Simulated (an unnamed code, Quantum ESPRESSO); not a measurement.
# Be(0001), 4 layers, one monolayer of Co on top sites: vacuum level and surface dipole, part 2 of 5

Aim: the work function of each face of Be(0001), 4 layers, one monolayer of Co on top sites, and how it moves with functional, pseudopotentials and boundary condition.

Quantum ESPRESSO 7.5; plane-wave DFT, PBE, GBRV ultrasoft pseudopotentials; geometry and cross-check by the unnamed code with PAW datasets.

So far. Step 2 (Geometry from the unnamed code): The relaxation lowers the energy by 9 meV an atom. Held were the atoms numbered 1 and 2; the forces quoted are those on the free ones.

### Step 3. Self-consistent run

A dipole correction (tefield, dipfield, eamp = 0) lets each face keep its own vacuum level; its ramp sits in the vacuum at emaxpos, and symmetry is switched off.

Level of this step: plane-wave DFT, PBE, GBRV ultrasoft pseudopotentials (Quantum ESPRESSO 7.5).

scf.in

```
&control
  prefix = 'scf'
  outdir = './out'
  pseudo_dir = './pseudo'
  calculation = 'scf'
  tprnfor = .true.
  tefield = .true.
  dipfield = .true.
/
&system
  ibrav = 0
  nat = 5
  ntyp = 2
  ecutwfc = 40
  ecutrho = 200
  occupations = 'smearing'
  smearing = 'mv'
  degauss = 0.02
  edir = 3
  emaxpos = 0.97
  eopreg = 0.04
  eamp = 0.0
/
&electrons
  conv_thr = 1e-07
  mixing_beta = 0.4
  electron_maxstep = 120
  mixing_mode = 'local-TF'
/
ATOMIC_SPECIES
  Be  9.0122  be_pbe_v1.4.uspp.F.UPF
  Co  58.9332  co_pbe_v1.2.uspp.F.UPF
CELL_PARAMETERS angstrom
  2.29000000001942 0.00000000000000 0.00000000000000
  1.14500000000971 1.98319817468318 0.00000000000000
  0.00000000000000 0.00000000000000 24.38264500000000
ATOMIC_POSITIONS crystal
  Be  0.666666666667 0.666666666667 0.340406055200
  Be  0.000000000000 0.000000000000 0.413991796200
  Be  0.666666666667 0.666666666667 0.487025349786
  Be  -0.000000000000 0.000000000000 0.559812714204
  Co  -0.000000000000 0.000000000000 0.645430768917
K_POINTS automatic
  12 12 1 0 0 0
```

On the command line:

```
$ OMP_NUM_THREADS=1 mpirun -n 2 pw.x -nk 2 -in scf.in > scf.out
```

The log of the run:

```text
Program PWSCF v.7.5 starts
[citation notice left out]

     Parallel version (MPI & OpenMP), running on       2 processor cores
     Number of MPI processes:                 2
     Threads/MPI process:                     1

     MPI processes distributed on     1 nodes
[...]
Current dimensions of program PWSCF are:
     Max number of different atomic species (ntypx) = 10
     Max number of k-points (npk) =  40000
     Max angular momentum in pseudopotentials (lmaxx) =  4
     Presently no symmetry can be used with electric field

     K-points division:     npool     =       2
     Subspace diagonalization in iterative solution of the eigenvalue problem:
     a serial algorithm will be used

     G-vector sticks info
     --------------------
     sticks:   dense  smooth     PW     G-vecs:    dense   smooth      PW
     Sum         253     199     73                35667    25427    5585

     Using Slab Decomposition

     bravais-lattice index     =            0
     lattice parameter (alat)  =       4.3275  a.u.
     unit-cell volume          =     747.2725 (a.u.)^3
     number of atoms/cell      =            5
     number of atomic types    =            2
     number of electrons       =        33.00
     number of Kohn-Sham states=           21
     kinetic-energy cutoff     =      40.0000  Ry
     charge density cutoff     =     200.0000  Ry
     scf convergence threshold =      1.0E-07
     mixing beta               =       0.4000
     number of iterations used =            8  local-TF  mixing
     Exchange-correlation= SLA  PW   PBE  PBE
                           (   1   4   3   4   0   0   0)

     celldm(1)=   4.327473  celldm(2)=   0.000000  celldm(3)=   0.000000
     celldm(4)=   0.000000  celldm(5)=   0.000000  celldm(6)=   0.000000

     crystal axes: (cart. coord. in units of alat)
               a(1) = (   1.000000   0.000000   0.000000 )
               a(2) = (   0.500000   0.866025   0.000000 )
               a(3) = (   0.000000   0.000000  10.647443 )

     reciprocal axes: (cart. coord. in units 2 pi/alat)
               b(1) = (  1.000000 -0.577350  0.000000 )
               b(2) = (  0.000000  1.154701  0.000000 )
               b(3) = (  0.000000  0.000000  0.093919 )

     PseudoPot. # 1 for Be read from file:
     ./pseudo/be_pbe_v1.4.uspp.F.UPF
     Pseudo is Ultrasoft, Zval =  4.0
     Generated by new atomic code, or converted to UPF format
     Using radial grid of  769 points,  6 beta functions with:
                l(1) =   0
                l(2) =   0
                l(3) =   0
                l(4) =   1
                l(5) =   1
                l(6) =   2
     Q(r) pseudized with 10 coefficients,  rinner =    1.000   1.000   1.000
                                                       1.000   1.000

     PseudoPot. # 2 for Co read from file:
     ./pseudo/co_pbe_v1.2.uspp.F.UPF
     Pseudo is Ultrasoft + core correction, Zval = 17.0
     Generated by new atomic code, or converted to UPF format
     Using radial grid of  863 points,  6 beta functions with:
                l(1) =   0
                l(2) =   0
                l(3) =   1
                l(4) =   1
                l(5) =   2
                l(6) =   2
     Q(r) pseudized with  8 coefficients,  rinner =    1.200   1.200   1.200
                                                       1.200   1.200

     atomic species   valence    mass     pseudopotential
     Be                4.00     9.01220     Be( 1.00)
     Co               17.00    58.93320     Co( 1.00)

     No symmetry found

   Cartesian axes

     site n.     atom                  positions (alat units)
         1        Be     tau(   1) = (   1.0000000   0.5773503   3.6244541  )
         2        Be     tau(   2) = (   0.0000000   0.0000000   4.4079541  )
         3        Be     tau(   3) = (   1.0000000   0.5773503   5.1855748  )
         4        Be     tau(   4) = (   0.0000000   0.0000000   5.9605741  )
         5        Co     tau(   5) = (   0.0000000   0.0000000   6.8721875  )

     number of k points=    74  Marzari-Vanderbilt smearing, width (Ry)=  0.0200
                       cart. coord. in units 2pi/alat
        k(    1) = (   0.0000000   0.0000000   0.0000000), wk =   0.0138889
        k(    2) = (   0.0000000   0.0962250   0.0000000), wk =   0.0277778
        k(    3) = (   0.0000000   0.1924501   0.0000000), wk =   0.0277778
        k(    4) = (   0.0000000   0.2886751   0.0000000), wk =   0.0277778
        k(    5) = (   0.0000000   0.3849002   0.0000000), wk =   0.0277778
        k(    6) = (   0.0000000   0.4811252   0.0000000), wk =   0.0277778
        k(    7) = (   0.0000000  -0.5773503   0.0000000), wk =   0.0138889
        k(    8) = (   0.0833333  -0.0481125   0.0000000), wk =   0.0277778
        k(    9) = (   0.0833333   0.0481125   0.0000000), wk =   0.0277778
        k(   10) = (   0.0833333   0.1443376   0.0000000), wk =   0.0277778
[...]
k(   74) = (  -0.5000000  -0.2886751   0.0000000), wk =   0.0138889

     Dense  grid:    35667 G-vectors     FFT dimensions: (  20,  20, 216)

     Smooth grid:    25427 G-vectors     FFT dimensions: (  18,  18, 192)

     Check: negative core charge=   -0.000011

     Initial potential from superposition of free atoms

     starting charge      31.9994, renormalised to      33.0000

     negative rho (up, down):  1.025E-04 0.000E+00

     Adding external electric field

     Computed dipole along edir(3) :
        Dipole                4.4924 Ry au,         11.4186 Debye
        Dipole field          0.0755 Ry au,

        Potential amp.       -6.6833 Ry
        Total length         44.2335 bohr

     Starting wfcs are   33 randomized atomic wfcs

     Self-consistent Calculation

     iteration #  1     ecut=    40.00 Ry     beta= 0.40
     Davidson diagonalization with overlap
     ethr =  1.00E-02,  avg # of iterations = 13.5

     negative rho (up, down):  2.480E-01 0.000E+00

     Adding external electric field

     Computed dipole along edir(3) :
        Dipole               -2.7616 Ry au,         -7.0193 Debye
        Dipole field         -0.0464 Ry au,

        Potential amp.        4.1084 Ry
        Total length         44.2335 bohr

     total energy              =    -403.51470512 Ry
[...]
negative rho (up, down):  3.240E-01 0.000E+00

[...]
Dipole                0.7020 Ry au,          1.7844 Debye
[...]
total energy              =    -413.75987987 Ry
     estimated scf accuracy    <      79.36937953 Ry

[... 28 further iterations ...]
     iteration # 41     ecut=    40.00 Ry     beta= 0.40
[...]
negative rho (up, down):  5.379E-04 0.000E+00

[...]
Dipole               -0.0078 Ry au,         -0.0198 Debye
[...]
total energy              =    -411.34103536 Ry
     estimated scf accuracy    <       0.00087246 Ry

     iteration # 42     ecut=    40.00 Ry     beta= 0.40
[...]
negative rho (up, down):  5.358E-04 0.000E+00

[...]
Dipole               -0.0087 Ry au,         -0.0221 Debye
[...]
total energy              =    -411.34105142 Ry
     estimated scf accuracy    <       0.00003996 Ry

     iteration # 43     ecut=    40.00 Ry     beta= 0.40
[...]
negative rho (up, down):  3.543E-04 0.000E+00

[...]
Dipole               -0.0085 Ry au,         -0.0215 Debye
[...]
total energy              =    -411.34105509 Ry
     estimated scf accuracy    <       0.00024843 Ry

     iteration # 44     ecut=    40.00 Ry     beta= 0.40
[...]
negative rho (up, down):  3.226E-04 0.000E+00

[...]
Dipole               -0.0084 Ry au,         -0.0214 Debye
[...]
total energy              =    -411.34105836 Ry
     estimated scf accuracy    <       0.00000643 Ry

     iteration # 45     ecut=    40.00 Ry     beta= 0.40
[...]
negative rho (up, down):  2.082E-04 0.000E+00

[...]
Dipole               -0.0080 Ry au,         -0.0204 Debye
[...]
total energy              =    -411.34105789 Ry
     estimated scf accuracy    <       0.00000284 Ry

     iteration # 46     ecut=    40.00 Ry     beta= 0.40
[...]
negative rho (up, down):  1.344E-04 0.000E+00

[...]
Dipole               -0.0077 Ry au,         -0.0196 Debye
[...]
total energy              =    -411.34105784 Ry
     estimated scf accuracy    <       0.00000705 Ry

     iteration # 47     ecut=    40.00 Ry     beta= 0.40
[...]
negative rho (up, down):  8.312E-05 0.000E+00

[...]
Dipole               -0.0076 Ry au,         -0.0193 Debye
[...]
total energy              =    -411.34105795 Ry
     estimated scf accuracy    <       0.00000155 Ry

     iteration # 48     ecut=    40.00 Ry     beta= 0.40
[...]
negative rho (up, down):  6.688E-05 0.000E+00

[...]
Dipole               -0.0077 Ry au,         -0.0195 Debye
[...]
total energy              =    -411.34105795 Ry
     estimated scf accuracy    <       0.00000159 Ry

     iteration # 49     ecut=    40.00 Ry     beta= 0.40
[...]
negative rho (up, down):  7.494E-05 0.000E+00

[...]
Dipole               -0.0076 Ry au,         -0.0194 Debye
[...]
total energy              =    -411.34105797 Ry
     estimated scf accuracy    <       0.00000048 Ry

     iteration # 50     ecut=    40.00 Ry     beta= 0.40
[...]
negative rho (up, down):  7.985E-05 0.000E+00

[...]
Dipole               -0.0074 Ry au,         -0.0187 Debye
[...]
End of self-consistent calculation

          k = 0.0000 0.0000 0.0000 (  3291 PWs)   bands (ev):

   -98.6004 -98.5601 -98.3854 -98.3594 -93.9005 -57.0093 -57.0093 -56.9039
    -9.4305  -8.1830  -6.6692  -5.1477  -2.9858  -1.5822  -0.6988  -0.6988
     0.0301   1.2722   1.2722   4.4159   5.5296

          k = 0.0000 0.0962 0.0000 (  3259 PWs)   bands (ev):

   -98.5994 -98.5592 -98.3844 -98.3586 -93.8935 -57.0485 -57.0184 -56.8983
    -9.2331  -7.9791  -6.4333  -4.8984  -2.8237  -1.3630  -0.8233  -0.5402
    -0.1006   1.2358   1.4534   4.5719   5.7782

          k = 0.0000 0.1925 0.0000 (  3233 PWs)   bands (ev):

   -98.5969 -98.5571 -98.3819 -98.3567 -93.8743 -57.1553 -57.0435 -56.8830
    -8.6418  -7.3749  -5.7581  -4.1723  -2.4051  -1.0765  -0.7265  -0.3958
    -0.0925   1.1372   1.9658   4.9966   6.4986

          k = 0.0000 0.2887 0.0000 (  3206 PWs)   bands (ev):

   -98.5936 -98.5543 -98.3785 -98.3541 -93.8481 -57.3000 -57.0776 -56.8620
    -7.6600  -6.3906  -4.7358  -3.1764  -2.0446  -0.9576  -0.6702   0.2841
     0.5574   1.0042   2.7705   5.4277   7.5152

          k = 0.0000 0.3849 0.0000 (  3176 PWs)   bands (ev):

   -98.5903 -98.5514 -98.3752 -98.3514 -93.8217 -57.4433 -57.1115 -56.8409
    -6.3029  -5.0747  -3.5912  -2.8017  -1.5008  -0.7081   0.0246   0.8717
     1.2621   1.3464   3.6735   5.0612   6.3147

          k = 0.0000 0.4811 0.0000 (  3162 PWs)   bands (ev):

   -98.5880 -98.5494 -98.3728 -98.3495 -93.8023 -57.5473 -57.1363 -56.8255
    -4.6430  -3.6538  -3.2064  -2.3318  -1.0197  -0.3404   0.1736   0.7768
     1.8191   2.2690   3.7674   4.7083   5.5543

[...]
the Fermi energy is     0.9452 ev

!    total energy              =    -411.34105797 Ry
     estimated scf accuracy    <          5.5E-09 Ry
     smearing contrib. (-TS)   =      -0.00037006 Ry
     internal energy E=F+TS    =    -411.34068791 Ry

     The total energy is F=E-TS. E is the sum of the following terms:
     one-electron contribution =   -2842.53465300 Ry
     hartree contribution      =    1404.63272921 Ry
     xc contribution           =     -52.90467621 Ry
     ewald contribution        =    1079.46591118 Ry
     electric field correction =       0.00000091 Ry

     convergence has been achieved in  50 iterations

     negative rho (up, down):  7.985E-05 0.000E+00

     Forces acting on atoms (cartesian axes, Ry/au):

     atom    1 type  1   force =     0.00000009   -0.00000013   -0.00307089
     atom    2 type  1   force =    -0.00000001    0.00000008    0.00305663
     atom    3 type  1   force =     0.00000000    0.00000008    0.00004039
     atom    4 type  1   force =     0.00000002   -0.00000002    0.00028339
     atom    5 type  2   force =    -0.00000010   -0.00000001   -0.00030952

     Total force =     0.004353     Total SCF correction =     0.000242

[...]
=------------------------------------------------------------------------------=
   JOB DONE.
=------------------------------------------------------------------------------=
[key lines of the parts left out:]
Dipole field         -0.0001 Ry au,
```

Read from the output:

| Property | Result |
| --- | --- |
| free energy | -5596.5802 eV |
| Fermi energy | 0.9452 eV |
| dipole along the normal | -0.003893 e·Å |

The run needed 50 iterations to bring the estimated error under 1e-07 Ry; the largest force on any atom, held or free, is 0.08 eV/Å.

### Step 4. Electrostatic potential

plot_num = 11 writes the bare and Hartree potential. It leaves out exchange and correlation, which fade slowly, so it flattens close to the surface.

pot.in

```
&inputpp
  prefix = 'scf'
  outdir = './out'
  filplot = 'pot.dat'
  plot_num = 11
/
```

On the command line:

```
$ OMP_NUM_THREADS=1 mpirun -n 2 pp.x -in pot.in > pot.out
```

The log of the run:

```text
[banner, memory and clock lines left out]
Program POST-PROC v.7.5 starts

          URL

     ./out/scf.save/

     IMPORTANT: XC functional enforced from input :
     Exchange-correlation= PBE
                           (   1   4   3   4   0   0   0)
     Any further DFT definition will be discarded
     Please, verify this is what you really want

     Check: negative core charge=   -0.000011

     negative rho (up, down):  7.985E-05 0.000E+00

     Adding external electric field

     Computed dipole along edir(3) :
        Dipole               -0.0074 Ry au,         -0.0187 Debye
        Dipole field         -0.0001 Ry au,

        Potential amp.        0.0110 Ry
        Total length         44.2335 bohr

     Calling punch_plot, plot_num =  11

     Adding external electric field

     Computed dipole along edir(3) :
        Dipole               -0.0074 Ry au,         -0.0187 Debye
        Dipole field         -0.0001 Ry au,

        Potential amp.        0.0110 Ry
        Total length         44.2335 bohr

     Writing data to file  pot.dat
     Message from routine chdens:
     namelist plot not found or invalid, exiting
```

This step gave:

- work function of the upper face: 5.392 eV
- slope of the potential above: 1.09e-4 eV/Å
- upper vacuum line continued to the top atoms, over the Fermi level: 5.391 eV
- work function of the lower face: 5.236 eV
- slope of the potential below: -6.58e-5 eV/Å
- lower vacuum line continued to the bottom atoms, over the Fermi level: 5.236 eV

Electrostatic potential energy of an electron, with the sawtooth; zero at the Fermi level. Table of potential energy, planar mean by z:

```tsv
z (Å)	potential energy, planar mean (eV)
0.0	5.28
0.5	5.24
1.0	5.24
1.5	5.24
2.0	5.24
2.5	5.24
3.0	5.24
3.5	5.24
4.0	5.24
4.5	5.23
5.0	5.23
5.5	5.21
6.0	5.14
6.5	4.85
7.0	3.81
7.5	0.342
8.0	-6.66
8.5	-7.11
9.0	-2.07
9.5	-3.45
10.0	-7.61
10.5	-6.12
11.0	-1.57
11.5	-6.63
12.0	-7.86
12.5	-3.32
13.0	-3.01
13.5	-7.90
14.0	-6.67
14.5	-0.0760
15.0	-3.51
15.5	-26.3
16.0	-24.9
16.5	-2.60
17.0	3.30
17.5	4.85
18.0	5.25
18.5	5.35
19.0	5.38
19.5	5.39
20.0	5.39
20.5	5.39
21.0	5.39
21.5	5.39
22.0	5.39
22.5	5.39
23.0	5.39
23.5	5.39
24.0	5.34
```

Electrostatic potential energy in the ca plane at fractional y = 0.000, with atoms of Be and Co within 0.2 Å of it. With pseudopotentials it is smooth inside the atoms' cores, unlike the true potential.

Ten even steps from '0' (-41 eV) to '9' (5 eV), each cell a mean:
```
99998887555588888745467300058999999999999999
99988888655788888864578610279999999999999999
99987788877887678877788865689999999999999999
99976678888887667888899887899999999999999999
99986688878887668887889876789999999999999999
99987788755788778865678731479999999999999999
99998888555588888745467400058999999999999999
99999887476588888748557300048999999999999999
```
Columns run along c (16.0 Å, from fractional 0.27 to 0.93 of the cell; values clipped at the 3rd and 97th percentile), rows up along a (2.3 Å). Atoms in or near the plane, at fractional coordinates: Be at (0.41, 0.00), Be at (0.56, 0.00), Co at (0.65, 0.00).

The vacuum is flat to 0.1 meV/Å, so its level is well defined. Inside the slab the curve depends on the local part of the pseudopotentials; only the vacuum level has a meaning of its own.

### Step 5. Planar and running averages

A running mean over one period damps the atomic wiggles and leaves the mean of this pseudopotential's potential.

avg.in

```
1
pot.dat
1.0
544
3
3.3905749587
```

On the command line:

```
$ OMP_NUM_THREADS=1 average.x < avg.in > avg.out
```

The log of the run:

```text
[banner, memory and clock lines left out]
Program AVERAGE v.7.5 starts

          URL

     Reading header from file  pot.dat
     Reading data from file  pot.dat
     Output written to file avg.dat

[...]
```

Hardware: 1 MPI rank.

Electrostatic potential energy of an electron, with the sawtooth; zero at the Fermi level; window 1.7942 Å. Potential energy against z:

```tsv
z (Å)	planar mean (eV)	running mean (eV)
0.0	5.28	5.29
0.5	5.24	5.25
1.0	5.24	5.24
1.5	5.24	5.24
2.0	5.24	5.24
2.5	5.24	5.24
3.0	5.24	5.24
3.5	5.24	5.24
4.0	5.24	5.24
4.5	5.23	5.23
5.0	5.23	5.22
5.5	5.21	5.18
6.0	5.14	5.01
6.5	4.85	4.40
7.0	3.81	2.45
7.5	0.363	-0.867
8.0	-6.65	-3.69
8.5	-7.14	-4.62
9.0	-2.00	-4.79
9.5	-3.45	-4.90
10.0	-7.60	-5.00
10.5	-6.12	-5.10
11.0	-1.51	-5.19
11.5	-6.63	-5.23
12.0	-7.86	-5.24
12.5	-3.29	-5.32
13.0	-2.98	-5.33
13.5	-7.93	-5.11
14.0	-6.67	-4.52
14.5	-0.0208	-5.17
15.0	-3.50	-11.3
15.5	-26.4	-15.6
16.0	-25.1	-15.3
16.5	-2.62	-8.98
17.0	3.31	0.413
17.5	4.85	4.15
18.0	5.25	5.07
18.5	5.35	5.31
19.0	5.38	5.37
19.5	5.39	5.39
20.0	5.39	5.39
20.5	5.39	5.39
21.0	5.39	5.39
21.5	5.39	5.39
22.0	5.39	5.39
22.5	5.39	5.39
23.0	5.39	5.39
23.5	5.39	5.37
24.0	5.34	5.33
```

Where the running mean is not flat inside, average.x's window, rounded to the grid, doesn't match the spacings there.

(Part 2 of 5 ends here.)

[Logs are printed without paths, hosts, clocks, repeated set-up lines and the standing remarks that a program may print on its own settings, such as how far it seeks lower states.]

[Hosts, paths, dates, database ids (printed as entryN), source tags and the programs' standing remarks are cut or masked in the printed files.]

[Maps of the electrostatic potential energy from the unnamed code leave out the sawtooth potential of an applied field or a dipole correction, so their vacuum need not be flat; planar profiles and work functions include it.]
